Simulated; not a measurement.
# Gaps and forces of glassy CaAl2Si2O8 (156 atoms) up the ladder of functionals, part 2 of 3

Aim: see how levels and forces of glassy CaAl2Si2O8 (156 atoms) change from semilocal to hybrid functionals, and at what cost.

Kohn-Sham DFT, PBE, PAW (set soft_2), plane waves.

The cell: 24 Al, 12 Ca, 96 O and 24 Si. The quench rate of 20 K/ps is many orders above laboratory rates. The starting topology of bonds comes from the classical model. Only the Γ point is sampled, in a cell whose shortest periodic width is 13 Å.

So far. Step 3 (Functional HSE06): Forces differ from the reference by 157 meV/Å r.m.s., 12 % of their size; the pressure by -4.5 GPa and the gap by +1.6 eV. It took 83 s and 17 cycles; the reference's time can't be set against it, since the two runs asked for unlike analyses.

### Step 4. Functional r2SCAN (500 eV)

The meta-GGA r2SCAN uses the kinetic energy density as well as the density and its gradient. Besides, the cutoff goes from 420 to 500 eV.

This step: Kohn-Sham DFT, r2SCAN, PAW (set soft_2), plane waves.

Contents of input.yaml:

```yaml
crystal:
  lattice:
    - [12.6974, 0.0, 0.0]
    - [0.0, 12.6974, 0.0]
    - [0.0, 0.0, 12.6974]
  atoms:
    [... the 156 atom lines of step 2 ...]
kpoints:
  mp_grid: { grid: [1, 1, 1] }
hamiltonian:
  xc: r2scan
scf:
  occupations: { method: fixed }
output:
  forces: true
  stress: true
  populations: true
  dos:
    method: { smearing: { sigma: 0.08 } }
    de: 0.1
    projected: { site_lists: { Al: [Al], Ca: [Ca], O: [O], Si: [Si] } }
  eigenvalues: true
```

Run with:

```bash
> dft run input.yaml --threads 6 --pin off --max-ram 102400MiB --backend cuda --events-out ev --progress --plain --runs-dir out
```

Numbers of over 12 decimals in the logs are rounded to 6 here.

The program printed:

```text
[...]
GPU FFT provider: cuFFT
GPU libraries: cuBLAS 13.8.2, cuFFT 12.4.0, cuSOLVER 12.3.4
Crystal: 156 atoms, lattice volume = 2047.125 Å³
Basis set: ecut = 500 eV, 51867 PW (Γ), exchange–correlation on 384×384×384 points (64 copies of the dense FFT grid, shifted against one another)
Bands: 588, of which v1, the nominal top of the filled ones, is band 432 counted from 1 (431 counted from 0)
Symmetry: 1 space group operations
[...]
k-points: 1
[...]
GPU buffer pool allocated for 884736 grid points (all kernels)
[...]
SCF iter   1: F=—  HF=-104967.783218 eV  |F-HF|=—  |Δ(HF+E_count)|=         —  Δρ=7.81e-3  dr2=1.38e0  dr2_τ=1.11e1  ethr=1.77e-3  ⟨swp⟩=6.0  Hψ=2248  notcnv=0  defer=154
[...]
SCF iter   9: F=—  HF=-104972.346636 eV  |F-HF|=—  |Δ(HF+E_count)|=   2.00e-7  Δρ=2.86e-6  dr2=1.75e-7  dr2_τ=1.95e-8  ethr=2.11e-10  ⟨swp⟩=2.0  Hψ=851  notcnv=0  defer=154
SCF iter  10: F=-104972.346636 eV  HF=-104972.346636 eV  |F-HF|=9.17e-9  |Δ(HF+E_count)|=   7.84e-8  Δρ=1.57e-6  dr2=4.74e-8  dr2_τ=6.11e-9  ethr=1.16e-11  ⟨swp⟩=21.0  Hψ=4749  notcnv=0
SCF 1 converged in 10 iterations: F = -104972.346636 eV  dr2 = 4.74e-8
[...]
SCF converged after 10 iterations
Free energy (F): -104972.346636 eV
[...]
Internal energy: -104972.346636 eV  (E = F + TS)
E sigma→0 (E₀):  -104972.346636 eV
Fermi energy:    4.021948 eV
[...]
Σ components = -104972.346636   (vs F -104972.346636, Δ=0.00e0)
--- Forces (eV/Å), atoms counted from 1 ---
  atom   1  Al     0.42827729     0.16129870     0.24431622
  atom   2  Al    -0.56015705     0.24656077     1.33865694
  atom   3  Al     0.92882275     0.28179971    -0.35150557
  atom   4  Al    -0.61015606     0.41944068    -0.25643043
[...]
atom 156  Si     0.84795649     1.00366724    -1.54681043
  max |Σ_I F_I| component: 4.73e-4 eV/Å
--- Stress (GPa, compression-positive) ---
       -0.154396       0.044815       0.626837
        0.044804       2.469864       0.137445
        0.626821       0.137448      -2.350321
  P = ⅓ Tr σ = -0.0116 GPa (-0.116 kbar)
--- Band table (eV) ---
[...]
--- Löwdin populations: 156 sites ---
  site symbol       q [e]
     0     Al      1.6269
     1     Al      1.6216
     2     Al      1.5980
[...]
155     Si      2.1555
  spilling = 0.012046 (of n_electrons = 864.000000)
```

Wall time 6.5 s (1 × NVIDIA H100 80GB HBM3 with 6 threads of AMD EPYC 7R13 (Zen 3), shared host); peak memory 1.6 GiB; 11 s of CPU time.

That memory is the host's; the program planned up to 6.9 GiB on the GPU.

Forces differ from the reference by 126 meV/Å r.m.s., 10 % of their size; the pressure by -4.5 GPa and the gap by +0.54 eV. It took 6.5 s and 10 cycles; the reference's time can't be set against it, since the two runs asked for unlike analyses.

### Step 5. Functional LDA

LDA has no gradient correction and tends to overbind.

This step: Kohn-Sham DFT, LDA, PAW (set soft_2), plane waves.

Changes to input.yaml since step 4:

```diff
@@ -10,3 +10,3 @@
 hamiltonian:
-  xc: r2scan
+  xc: lda
 scf:
```

The program printed:

```text
[...]
GPU FFT provider: cuFFT
GPU libraries: cuBLAS 13.8.2, cuFFT 12.4.0, cuSOLVER 12.3.4
Crystal: 156 atoms, lattice volume = 2047.125 Å³
Basis set: ecut = 420 eV, 40099 PW (Γ)
Bands: 588, of which v1, the nominal top of the filled ones, is band 432 counted from 1 (431 counted from 0)
Symmetry: 1 space group operations
[...]
k-points: 1
[...]
GPU buffer pool allocated for 729000 grid points (all kernels)
[...]
SCF iter   1: F=—  HF=-101696.859432 eV  |F-HF|=—  |Δ(HF+E_count)|=         —  Δρ=1.40e-2  dr2=3.79e0  ethr=1.77e-3  ⟨swp⟩=7.0  Hψ=2514  notcnv=0  defer=154
[...]
SCF iter   9: F=—  HF=-101695.775673 eV  |F-HF|=—  |Δ(HF+E_count)|=   3.01e-7  Δρ=5.46e-6  dr2=6.66e-7  ethr=4.88e-10  ⟨swp⟩=2.0  Hψ=847  notcnv=0  defer=154
SCF iter  10: F=-101695.775673 eV  HF=-101695.775673 eV  |F-HF|=2.47e-8  |Δ(HF+E_count)|=   1.84e-7  Δρ=1.69e-6  dr2=9.04e-8  ethr=1.16e-11  ⟨swp⟩=18.0  Hψ=4457  notcnv=0
SCF 1 converged in 10 iterations: F = -101695.775673 eV  dr2 = 9.04e-8
[...]
SCF converged after 10 iterations
Free energy (F): -101695.775673 eV
[...]
Internal energy: -101695.775673 eV  (E = F + TS)
E sigma→0 (E₀):  -101695.775673 eV
Fermi energy:    3.998387 eV
[...]
Σ components = -101695.775673   (vs F -101695.775673, Δ=0.00e0)
--- Forces (eV/Å), atoms counted from 1 ---
  atom   1  Al     0.39420803     0.13692002     0.19866770
  atom   2  Al    -0.52217492     0.22968964     1.26718061
  atom   3  Al     0.84134284     0.28239050    -0.34193423
  atom   4  Al    -0.60565773     0.42334893    -0.21059627
[...]
atom 156  Si     0.83863395     0.97151518    -1.46820194
  max |Σ_I F_I| component: 1.47e-4 eV/Å
--- Stress (GPa, compression-positive) ---
       -2.989916       0.032499       0.615683
        0.032500      -0.644406       0.129471
        0.615683       0.129471      -5.130210
  P = ⅓ Tr σ = -2.9215 GPa (-29.215 kbar)
--- Band table (eV) ---
[...]
--- Löwdin populations: 156 sites ---
  site symbol       q [e]
     0     Al      1.7325
     1     Al      1.7243
     2     Al      1.7042
[...]
155     Si      2.2660
  spilling = 0.012549 (of n_electrons = 864.000000)
```

It took 3.8 s on 1 × NVIDIA H100 80GB HBM3 with 6 threads; peak memory 1.3 GiB; 6.7 s of CPU time.

That memory is the host's; the program planned up to 5.8 GiB on the GPU.

Forces differ from the reference by 147 meV/Å r.m.s., 12 % of their size; the pressure by -7.4 GPa and the gap by -0.16 eV.

### Step 6. Functional PBE0

PBE0 mixes in a quarter of exact exchange at all ranges.

This step: Kohn-Sham DFT, PBE0, PAW (set soft_2), plane waves.

Changes to input.yaml since step 5:

```diff
@@ -10,3 +10,3 @@
 hamiltonian:
-  xc: lda
+  xc: pbe0
 scf:
```

The program printed:

```text
[...]
GPU FFT provider: cuFFT
GPU libraries: cuBLAS 13.8.2, cuFFT 12.4.0, cuSOLVER 12.3.4
Crystal: 156 atoms, lattice volume = 2047.125 Å³
Basis set: ecut = 420 eV, 40099 PW (Γ), exchange–correlation on 180×180×180 points (8 copies of the dense FFT grid, shifted against one another)
Bands: 588, of which v1, the nominal top of the filled ones, is band 432 counted from 1 (431 counted from 0)
Symmetry: 1 space group operations
[...]
k-points: 1
[...]
GPU buffer pool allocated for 729000 grid points (all kernels)
[...]
SCF iter   1: F=—  HF=-104628.012560 eV  |F-HF|=—  |Δ(HF+E_count)|=         —  Δρ=2.17e-3  dr2=1.21e-1  ethr=1.77e-3  ⟨swp⟩=10.0  Hψ=4389  notcnv=0  reapply=1
[...]
SCF iter   5: F=-104628.032133 eV  HF=-104628.032088 eV  |F-HF|=4.45e-5  |Δ(HF+E_count)|=   4.99e-4  Δρ=9.41e-5  dr2=1.16e-4  ethr=1.34e-8  ⟨swp⟩=3.0  Hψ=2864  notcnv=0
SCF 1 stopped early in 5 iterations: F = -104628.032133 eV  dr2 = 1.16e-4
[...]
GPU FFT provider: cuFFT
GPU libraries: cuBLAS 13.8.2, cuFFT 12.4.0, cuSOLVER 12.3.4
[...]
GPU buffer pool allocated for 729000 grid points (all kernels)
[...]
Exchange kernel: α = 0.2500, full range, Wigner–Seitz truncation, v(0) = 5525.5114 eV·Å³, q-mesh 1×1×1, nearest image of the exchange supercell L = 12.70 Å, pair-density grid 64×64×64, without the augmentation charges, whose exchange is taken in its separable form (sized by the pseudopotential files, [...]
Frozen-core exchange: fock
SCF iter   1: F=—  HF=-104670.250566 eV  |F-HF|=—  |Δ(HF+E_count)|=         —  Δρ=6.62e-3  dr2=9.52e-1  ethr=1.34e-7  ⟨swp⟩=12.0  Hψ=4721  notcnv=0  reapply=1
[...]
SCF iter   6: F=—  HF=-104670.289844 eV  |F-HF|=—  |Δ(HF+E_count)|=   9.55e-4  Δρ=1.46e-4  dr2=4.04e-4  ethr=1.34e-7  ⟨swp⟩=4.0  Hψ=1885  notcnv=0
SCF iter   7: F=-104670.289725 eV  HF=-104670.289732 eV  |F-HF|=6.11e-6  |Δ(HF+E_count)|=   1.12e-4  Δρ=3.29e-5  dr2=2.70e-5  ethr=4.51e-8  ⟨swp⟩=4.0  Hψ=1503  notcnv=0
SCF 2 stopped early in 7 iterations: F = -104670.289725 eV  dr2 = 2.70e-5
[...]
hybrid outer 1: dexx = +4.286e-1 eV, tail = 3.87e-4 eV
GPU FFT provider: cuFFT
GPU libraries: cuBLAS 13.8.2, cuFFT 12.4.0, cuSOLVER 12.3.4
GPU buffer pool allocated for 729000 grid points (all kernels)
[...]
Frozen-core exchange: fock
SCF iter   1: F=—  HF=-104670.286371 eV  |F-HF|=—  |Δ(HF+E_count)|=         —  Δρ=3.65e-5  dr2=1.94e-5  ethr=2.24e-7  ⟨swp⟩=7.0  Hψ=1656  notcnv=0
[...]
SCF iter   5: F=—  HF=-104670.286375 eV  |F-HF|=—  |Δ(HF+E_count)|=   1.18e-7  Δρ=1.25e-6  dr2=2.07e-8  ethr=1.01e-11 (applied; sched 3.43e-12)  ⟨swp⟩=12.0  Hψ=2053  notcnv=0
SCF iter   6: F=-104670.286375 eV  HF=-104670.286375 eV  |F-HF|=7.86e-10  |Δ(HF+E_count)|=   4.50e-9  Δρ=2.74e-7  dr2=1.31e-9  ethr=6.30e-12 (applied; sched 2.30e-12)  ⟨swp⟩=3.0  Hψ=1299  notcnv=0
SCF 3 converged in 6 iterations: F = -104670.286375 eV  dr2 = 1.31e-9
[...]
Free energy (F): -104670.286375 eV
Frozen-core exchange: fock
[...]
Internal energy: -104670.286375 eV  (E = F + TS)
E sigma→0 (E₀):  -104670.286375 eV
Fermi energy:    2.825662 eV
[...]
Σ components = -104670.286375   (vs F -104670.286375, Δ=-1.46e-11)
--- Forces (eV/Å), atoms counted from 1 ---
  atom   1  Al     0.43818995     0.20607061     0.18505931
  atom   2  Al    -0.56476959     0.26020141     1.32268399
  atom   3  Al     0.87023936     0.36635825    -0.31102078
  atom   4  Al    -0.66404340     0.40815486    -0.25609140
[...]
atom 156  Si     0.84556149     1.00143248    -1.52702749
  max |Σ_I F_I| component: 1.57e-4 eV/Å
--- Stress (GPa, compression-positive) ---
       -0.260511       0.055277       0.629932
        0.055295       2.389467       0.185279
        0.629934       0.185293      -2.424713
  P = ⅓ Tr σ = -0.0986 GPa (-0.986 kbar)
--- Band table (eV) ---
[...]
--- Löwdin populations: 156 sites ---
  site symbol       q [e]
     0     Al      1.6251
     1     Al      1.6192
     2     Al      1.5924
[...]
155     Si      2.1590
  spilling = 0.011938 (of n_electrons = 864.000000)
```

Elapsed: 87 s, on 1 × NVIDIA H100 80GB HBM3 with 6 threads; peak memory 6.9 GiB.

That memory is the host's; the program planned up to 7 GiB on the GPU.

Forces differ from the reference by 159 meV/Å r.m.s., 13 % of their size; the pressure by -4.6 GPa and the gap by +2.3 eV. It took 87 s and 18 cycles; the reference's time can't be set against it, since the two runs asked for unlike analyses.

### Step 7. Functional PBEsol

PBEsol restores the gradient expansion of exchange for slowly varying densities and usually gives shorter bonds in solids than PBE.

This step: Kohn-Sham DFT, PBEsol, PAW (set soft_2), plane waves.

Changes to input.yaml since step 6:

```diff
@@ -10,3 +10,3 @@
 hamiltonian:
-  xc: pbe0
+  xc: pbesol
 scf:
```

The program printed:

```text
[...]
GPU FFT provider: cuFFT
GPU libraries: cuBLAS 13.8.2, cuFFT 12.4.0, cuSOLVER 12.3.4
Crystal: 156 atoms, lattice volume = 2047.125 Å³
Basis set: ecut = 420 eV, 40099 PW (Γ), exchange–correlation on 180×180×180 points (8 copies of the dense FFT grid, shifted against one another)
Bands: 588, of which v1, the nominal top of the filled ones, is band 432 counted from 1 (431 counted from 0)
Symmetry: 1 space group operations
[...]
k-points: 1
[...]
GPU buffer pool allocated for 729000 grid points (all kernels)
[...]
SCF iter   1: F=—  HF=-103065.088259 eV  |F-HF|=—  |Δ(HF+E_count)|=         —  Δρ=1.22e-2  dr2=2.45e0  ethr=1.77e-3  ⟨swp⟩=7.0  Hψ=2519  notcnv=0  defer=154
[...]
SCF iter   9: F=—  HF=-103064.423964 eV  |F-HF|=—  |Δ(HF+E_count)|=   1.04e-6  Δρ=4.26e-6  dr2=3.84e-7  ethr=3.02e-10  ⟨swp⟩=2.0  Hψ=852  notcnv=0  defer=154
SCF iter  10: F=-103064.423965 eV  HF=-103064.423965 eV  |F-HF|=8.05e-8  |Δ(HF+E_count)|=   4.09e-7  Δρ=1.42e-6  dr2=6.09e-8  ethr=1.16e-11  ⟨swp⟩=19.0  Hψ=4471  notcnv=0
SCF 1 converged in 10 iterations: F = -103064.423965 eV  dr2 = 6.09e-8
[...]
SCF converged after 10 iterations
Free energy (F): -103064.423965 eV
[...]
Internal energy: -103064.423965 eV  (E = F + TS)
E sigma→0 (E₀):  -103064.423965 eV
Fermi energy:    4.265633 eV
[...]
Σ components = -103064.423965   (vs F -103064.423965, Δ=0.00e0)
--- Forces (eV/Å), atoms counted from 1 ---
  atom   1  Al     0.37805416     0.15170265     0.23728672
  atom   2  Al    -0.47014347     0.17394851     1.33869587
  atom   3  Al     0.86902012     0.13888934    -0.42163259
  atom   4  Al    -0.58972675     0.41180294    -0.22376848
[...]
atom 156  Si     0.88025241     0.94718665    -1.51865567
  max |Σ_I F_I| component: 2.81e-4 eV/Å
--- Stress (GPa, compression-positive) ---
        1.407783       0.028995       0.598389
        0.029005       3.676217       0.059293
        0.598389       0.059301      -0.855518
  P = ⅓ Tr σ = 1.4095 GPa (14.095 kbar)
--- Band table (eV) ---
[...]
--- Löwdin populations: 156 sites ---
  site symbol       q [e]
     0     Al      1.7120
     1     Al      1.7042
     2     Al      1.6816
[...]
155     Si      2.2488
  spilling = 0.012433 (of n_electrons = 864.000000)
```

Run time: 4.4 s. Hardware: 1 × NVIDIA H100 80GB HBM3 with 6 threads; peak memory 1.3 GiB.

That memory is the host's; the program planned up to 5.8 GiB on the GPU.

Forces differ from the reference by 48 meV/Å r.m.s., 3.8 % of their size; the pressure by -3.1 GPa and the gap by -0.070 eV.

### Step 8. Functional B3LYP

B3LYP mixes in a fifth of exact exchange at all ranges, with LYP correlation.

This step: Kohn-Sham DFT, B3LYP, PAW (set soft_2), plane waves.

Changes to input.yaml since step 7:

```diff
@@ -10,3 +10,3 @@
 hamiltonian:
-  xc: pbesol
+  xc: b3lyp
 scf:
```

The program printed:

```text
[...]
GPU FFT provider: cuFFT
GPU libraries: cuBLAS 13.8.2, cuFFT 12.4.0, cuSOLVER 12.3.4
Crystal: 156 atoms, lattice volume = 2047.125 Å³
Basis set: ecut = 420 eV, 40099 PW (Γ), exchange–correlation on 180×180×180 points (8 copies of the dense FFT grid, shifted against one another)
Bands: 588, of which v1, the nominal top of the filled ones, is band 432 counted from 1 (431 counted from 0)
Symmetry: 1 space group operations
[...]
k-points: 1
[...]
GPU buffer pool allocated for 729000 grid points (all kernels)
[...]
SCF iter   1: F=—  HF=-105045.890985 eV  |F-HF|=—  |Δ(HF+E_count)|=         —  Δρ=1.44e-2  dr2=2.72e0  ethr=1.77e-3  ⟨swp⟩=10.0  Hψ=4374  notcnv=0  reapply=1
[...]
SCF iter   4: F=—  HF=-105045.111371 eV  |F-HF|=—  |Δ(HF+E_count)|=   1.92e-3  Δρ=7.25e-4  dr2=5.78e-3  ethr=1.95e-6  ⟨swp⟩=4.0  Hψ=1537  notcnv=0
SCF iter   5: F=-105045.111877 eV  HF=-105045.112165 eV  |F-HF|=2.88e-4  |Δ(HF+E_count)|=   7.94e-4  Δρ=2.01e-4  dr2=6.16e-4  ethr=6.69e-7  ⟨swp⟩=4.0  Hψ=1521  notcnv=0
SCF 1 stopped early in 5 iterations: F = -105045.111877 eV  dr2 = 6.16e-4
[...]
GPU FFT provider: cuFFT
GPU libraries: cuBLAS 13.8.2, cuFFT 12.4.0, cuSOLVER 12.3.4
[...]
GPU buffer pool allocated for 729000 grid points (all kernels)
[...]
Frozen-core exchange: fock
SCF iter   1: F=—  HF=-105116.642462 eV  |F-HF|=—  |Δ(HF+E_count)|=         —  Δρ=5.57e-3  dr2=7.21e-1  ethr=7.13e-7  ⟨swp⟩=11.0  Hψ=4273  notcnv=0  reapply=1
[...]
SCF iter   6: F=—  HF=-105116.578534 eV  |F-HF|=—  |Δ(HF+E_count)|=   2.13e-3  Δρ=1.22e-4  dr2=2.50e-4  ethr=1.13e-8  ⟨swp⟩=6.0  Hψ=2393  notcnv=0
SCF iter   7: F=-105116.578461 eV  HF=-105116.578465 eV  |F-HF|=3.38e-6  |Δ(HF+E_count)|=   6.99e-5  Δρ=1.71e-5  dr2=8.19e-6  ethr=1.13e-8  ⟨swp⟩=4.0  Hψ=1833  notcnv=0
SCF 2 stopped early in 7 iterations: F = -105116.578461 eV  dr2 = 8.19e-6
[...]
hybrid outer 1: dexx = +2.188e-1 eV, tail = 1.54e-4 eV
GPU FFT provider: cuFFT
GPU libraries: cuBLAS 13.8.2, cuFFT 12.4.0, cuSOLVER 12.3.4
GPU buffer pool allocated for 729000 grid points (all kernels)
[...]
Frozen-core exchange: fock
SCF iter   1: F=—  HF=-105116.576875 eV  |F-HF|=—  |Δ(HF+E_count)|=         —  Δρ=2.92e-5  dr2=1.13e-5  ethr=8.94e-8  ⟨swp⟩=7.0  Hψ=1716  notcnv=0
[...]
SCF iter   5: F=-105116.576874 eV  HF=-105116.576874 eV  |F-HF|=1.30e-9  |Δ(HF+E_count)|=   2.49e-9  Δρ=5.68e-7  dr2=6.63e-9  ethr=1.13e-11 (applied; sched 1.91e-12)  ⟨swp⟩=3.0  Hψ=1307  notcnv=0
SCF 3 converged in 5 iterations: F = -105116.576874 eV  dr2 = 6.63e-9
[...]
Free energy (F): -105116.576874 eV
Frozen-core exchange: fock
[...]
Internal energy: -105116.576874 eV  (E = F + TS)
E sigma→0 (E₀):  -105116.576874 eV
Fermi energy:    3.218448 eV
[...]
Σ components = -105116.576874   (vs F -105116.576874, Δ=0.00e0)
--- Forces (eV/Å), atoms counted from 1 ---
  atom   1  Al     0.45784966     0.14815743     0.21691265
  atom   2  Al    -0.57331513     0.30406093     1.31699055
  atom   3  Al     0.90732254     0.37673368    -0.28100742
  atom   4  Al    -0.59367046     0.39581530    -0.27721702
[...]
atom 156  Si     0.83709404     1.07061833    -1.56821168
  max |Σ_I F_I| component: 5.84e-4 eV/Å
--- Stress (GPa, compression-positive) ---
        1.553001       0.060704       0.673813
        0.060685       4.295137       0.152815
        0.673810       0.152800      -0.564464
  P = ⅓ Tr σ = 1.7612 GPa (17.612 kbar)
--- Band table (eV) ---
[...]
--- Löwdin populations: 156 sites ---
  site symbol       q [e]
     0     Al      1.6214
     1     Al      1.6156
     2     Al      1.5936
[...]
155     Si      2.1533
  spilling = 0.011765 (of n_electrons = 864.000000)
```

It took 90 s on 1 × NVIDIA H100 80GB HBM3 with 6 threads; peak memory 6.9 GiB; 6.7 min of CPU time.

That memory is the host's; the program planned up to 7 GiB on the GPU.

Forces differ from the reference by 153 meV/Å r.m.s., 12 % of their size; the pressure by -2.7 GPa and the gap by +1.9 eV. It took 90 s and 17 cycles; the reference's time can't be set against it, since the two runs asked for unlike analyses.

### Step 9. Another try, on a changed input

A doubtful change is made on purpose, to see how the program answers.

This step: Kohn-Sham DFT, PBE, PAW (set soft_2), plane waves.

input.yaml, the sections that differ from step 8:

```yaml
hamiltonian:
  xc: pbe
scf:
  max_iter: 60
output:
  forces: true
# crystal, kpoints: as in step 8
```

The program printed:

```text
Error: YAML parse error: `scf.occupations.method` is required: fixed only where the cell keeps a band gap throughout the run, explicit beside scf.occupations.values (under evaluate: without them), else a smearing such as fermi_dirac (scf.occupations.width is optional; its entry in the input reference gives the default)
```

Elapsed: 0.06 s, on 6 threads; peak memory 0.028 GiB.

The run ended with an error.

The program's message: “Error: YAML parse error: `scf.occupations.method` is required: fixed only where the cell keeps a band gap throughout the run, explicit beside scf.occupations.values (under evaluate: without them), els …”

The fault in the input: no occupation method (scf.occupations.method removed). The fix is to set scf.occupations.method back to "fixed".

### Step 10. The ladder side by side

Differences are against the plane-wave reference (Kohn-Sham DFT, PBE, PAW (set soft_2), plane waves), whose r.m.s. force component is 1.26 eV/Å. Times are for 1 × NVIDIA H100 80GB HBM3 with 6 threads of AMD EPYC 7R13 (Zen 3), shared host. The reference's time includes grids, which some other runs skip.

| run | Δ force, r.m.s. (meV/Å) | share of r.m.s. force (%) | Δ pressure (GPa) | Δ gap (eV) | cycles | time | host memory (GiB) | planned on the GPU (GiB) |
| --- | --- | --- | --- | --- | --- | --- | --- | --- |
| reference | - | - | - | - | 9 | 4.3 s | 1.3 | 5.8 |
| functional HSE06 | 157 | 12.5 | -4.48 | 1.56 | 17 | 83 s | 6.9 | 7 |
| functional r2SCAN (500 eV) | 126 | 10.0 | -4.50 | 0.539 | 10 | 6.5 s | 1.6 | 6.9 |
| functional LDA | 147 | 11.7 | -7.41 | -0.164 | 10 | 3.8 s | 1.3 | 5.8 |
| functional PBE0 | 159 | 12.7 | -4.58 | 2.31 | 18 | 87 s | 6.9 | 7 |
| functional PBEsol | 47.7 | 3.80 | -3.08 | -0.0701 | 10 | 4.4 s | 1.3 | 5.8 |
| functional B3LYP | 153 | 12.2 | -2.72 | 1.90 | 17 | 90 s | 6.9 | 7 |

(Part 2 of 3 ends here.)

[Logs are printed without paths, hosts, clocks, repeated set-up lines and the standing remarks that a program may print on its own settings, such as how far it seeks lower states.]

[Hosts, paths, dates, database ids (printed as entryN), source tags and the programs' standing remarks are cut or masked in the printed files.]
